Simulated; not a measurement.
# Vacuum decay of the filled states and of the tunnelling current above missing-row Ag(100)-(3×1)

When a tunnelling microscope images filled states at a sample bias of −1 V, the decay of their density into the vacuum sets how strongly the current responds to the tip height. It also decides whether a measured current–distance curve can be read as a work function. We estimate the decay for Ag(100) with atomic rows removed in a (3×1) pattern. Clean Ag(100) normally keeps its unreconstructed (1×1) face, so this is a model surface.

## From the barrier to the current

Take the potential outside the metal as flat, at a height $\phi$ above the Fermi level, and count energies $E$ from that level. For a state with parallel wavevector $k$, the Schrödinger equation gives an amplitude

$$
\psi\propto e^{-z\sqrt{\kappa^2+k^2}},\qquad \frac{\hbar^2\kappa^2}{2m_0}=\phi-E .
$$

In the Tersoff–Hamann approximation the current is proportional to the density, at the centre of the tip, of the states in the bias window. Here the window runs from $eV=-1\ \text{eV}$ to zero.

States near the top of the window reach farther out. Since $d\kappa/dE=-(2m_0/\hbar^2)/(2\kappa)$, the factor $e^{-2\kappa z}$ grows with energy as $e^{E/E_0}$, where

$$
E_0=\frac{\hbar^2}{2m_0}\,\frac{\kappa}{z}.
$$

We evaluate $E_0$ at the Fermi level and take the density of states as flat. Averaging $E$ over the window with this weight gives

$$
\langle E\rangle=eV-E_0+\frac{eV}{e^{eV/E_0}-1}.
$$

Next we sum over parallel momenta, giving them all equal weight at $z=0$. With $q=\sqrt{\kappa^2+k^2}$ and $k\,dk=q\,dq$,

$$
\int\!\frac{d^2k}{(2\pi)^2}\,e^{-2qz}=\frac{1}{2\pi}\int_\kappa^\infty q\,e^{-2qz}\,dq\simeq\frac{\kappa}{4\pi z}\,e^{-2\kappa z}.
$$

The last form keeps the leading term for $2\kappa z\gg1$. Its logarithm falls with slope $2\kappa+1/z$, so the apparent decay constant is $\kappa_{app}=\kappa+1/2z$.

## The numbers for this surface

| quantity | symbol | value | unit | origin |
| --- | --- | --- | --- | --- |
| work function of the upper face | $\phi$ | 4.520 | eV | computed [1] |
| sample bias: states between the Fermi level and eV count | $V$ | −1 | V | chosen condition |
| middle of the range of heights, 3 to 5 Å over the top atoms, in which the decay is read | $z$ | 4 | Å | chosen condition |
| computed decay constant: half the slope of ln(density) between 3 and 5 Å | $\kappa_{ref}$ | 1.221 | 1/Å | computed [1] |

[1] Computed: unnamed code, plane-wave DFT, LDA, built-in PAW; Tersoff-Hamann images.

Constants: $\hbar^2/2m_0$ = 3.81 eV Å².

At the Fermi level,

$$
\kappa_F=\sqrt{\frac{4.520\ \text{eV}}{3.81\ \text{eV Å}^2}}=1.089\ \text{Å}^{-1}.
$$

The energy scale of the weighting is

$$
E_0=\frac{3.81\ \text{eV Å}^2\times1.089\ \text{Å}^{-1}}{4\ \text{Å}}=1.037\ \text{eV}.
$$

This is close to the width of the window, so the whole window contributes, with a moderate preference for its top. With $e^{-0.9643}=0.3812$,

$$
\langle E\rangle=-1.000-1.037+\frac{-1.000}{0.3812-1}=-0.421\ \text{eV}.
$$

At this energy and zero parallel momentum,

$$
\kappa=\sqrt{\frac{4.520+0.421}{3.81}}\ \text{Å}^{-1}=1.139\ \text{Å}^{-1}.
$$

The sum over parallel momenta raises this to

$$
\kappa_{app}=1.139+\frac{1}{2\times4}=1.264\ \text{Å}^{-1}.
$$

For a withdrawal of one ångström the current falls by the factor

$$
f=e^{2\times1.264\times1}=12.5,
$$

and one decade of current corresponds to

$$
d_{10}=\frac{\ln 10}{2\times1.264\ \text{Å}^{-1}}=0.911\ \text{Å}.
$$

## The computed density

The fuller calculation solves for the states of the slab in the local-density approximation (LDA) and averages their density over planes parallel to the surface.

Computed planar mean of the density of the window (computed: unnamed code, plane-wave DFT, LDA, built-in PAW; Tersoff-Hamann images):

| height over the top atom (Å) | density (e/Å³) |
| --- | --- |
| 3.000 | 1.525×10⁻⁴ |
| 3.500 | 4.617×10⁻⁵ |
| 4.000 | 1.367×10⁻⁵ |
| 4.500 | 3.996×10⁻⁶ |
| 5.000 | 1.162×10⁻⁶ |

Half the logarithmic slope over this range is $\kappa_{ref}=1.221\ \text{Å}^{-1}$; the two end values alone reproduce it to about 0.002 Å⁻¹. The density falls by a factor of about 11 from 3 to 4 Å and by about 12 from 4 to 5 Å, so the decay steepens with height.

Read as a simple barrier, the mean slope would mean

$$
\phi_{app}=3.81\times1.221^2\ \text{eV}=5.68\ \text{eV}.
$$

| step | symbol | value | unit |
| --- | --- | --- | --- |
| decay constant at the Fermi level | $\kappa_F$ | 1.089 | 1/Å |
| energy scale of the weighting | $E_0$ | 1.037 | eV |
| mean energy of the states seen | $\langle E\rangle$ | −0.421 | eV |
| decay constant at that energy, zero parallel momentum | $\kappa$ | 1.139 | 1/Å |
| with the sum over parallel momenta | $\kappa_{app}$ | 1.264 | 1/Å |
| fall of the current for one ångström | $f$ | 12.5 | – |
| distance for one decade | $d_{10}$ | 0.911 | Å |
| apparent barrier height that this slope means | $\phi_{app}$ | 5.68 | eV |

| quantity | model | reference value | unit | model less reference |
| --- | --- | --- | --- | --- |
| decay constant, zero parallel momentum | 1.139 | 1.221 (a) | 1/Å | −0.082 (−6.7 %) |
| decay constant with the sum over parallel momenta | 1.264 | 1.221 (a) | 1/Å | +0.043 (+3.5 %) |
| fall of the current for one ångström | 12.5 | 11.5 (a) | – | +1.0 (+8.7 %) |

(a) Full calculation, as in [1].

## Why the summed estimate is slightly high

The work function in the estimate comes from the same LDA calculation as the reference. The comparison therefore tests the barrier model, not the LDA work function.

The summed estimate is 3.5 % too high in the decay constant. The choice of origin for $z$ matters at this level. The plane where all parallel momenta weigh alike is uncertain by about an ångström; moving it outward raises the estimate by about 0.04 Å⁻¹, and moving it inward lowers it by about 0.03 Å⁻¹. The term dropped from the momentum sum would add about 0.01 Å⁻¹.

The trend with height shows that something else is also at work. In a flat potential the planar mean is a sum of decaying exponentials with positive weights. The fast ones die first, so the logarithmic slope can only become gentler with height, wherever the origin is placed. The computed slope does the opposite, so its potential is not flat between 3 and 5 Å.

The natural cause is the exchange-correlation tail, which still holds the potential below the vacuum level here and weakens toward the outside. Its sign is right. Since $\kappa$ changes by about 0.1 Å⁻¹ per electronvolt of barrier, an effective lowering of roughly 0.4 eV would account for the miss. That size is plausible but is not derived here. The run also warned of a rough exchange-correlation potential in thin density, so the exact steepening should not be pressed.

## Limits at a real microscope

The calculation contains neither a tip potential nor a bias field. For a tip of equal work function, the −1 V bias would lower the mean barrier by about 0.5 eV and reduce the current factor by roughly a tenth. LDA also lacks the long-range image attraction, which lowers the barrier further. The result is a planar mean; directly above a row or a trough the decay differs, because the lateral contrast itself fades with height.

## What the result says about this silver surface

The current falls by about a factor of 12 per ångström: 12.5 in the estimate and 11.5 in the fuller calculation.

States at zero parallel momentum cannot explain the computed decay. Even if all of them lay at the bottom of the window, $\kappa$ would rise by only about 0.06 Å⁻¹, less than the 0.082 Å⁻¹ that is missing, and the exchange-correlation tail acts the other way. The filled states seen above this surface must therefore carry components with appreciable parallel momentum, from their own wavevector or from the lateral structure of the rows. This fits silver, whose d bands lie well below the window and leave broad sp bands within it.

This parallel motion helps to make the apparent barrier a poor work function: it exceeds the computed $\phi$ by about 1.2 eV. About 0.4 eV of this comes from the mean depth of the states below the Fermi level, and the rest is the net effect of parallel motion and the lowered potential near the surface.

Measured cost of this study's runs, whether or not they are used above (Ag, 11 atoms, cutoff 420 eV), all on 4 threads of Intel Xeon Platinum 8559C (Emerald Rapids), shared host:

| run | level | k-mesh | wall time |
| --- | --- | --- | --- |
| relaxation of atoms | PBEsol | 4×10×1 | 87 s |
| SCF | LDA | 8×20×1 | 97 s |
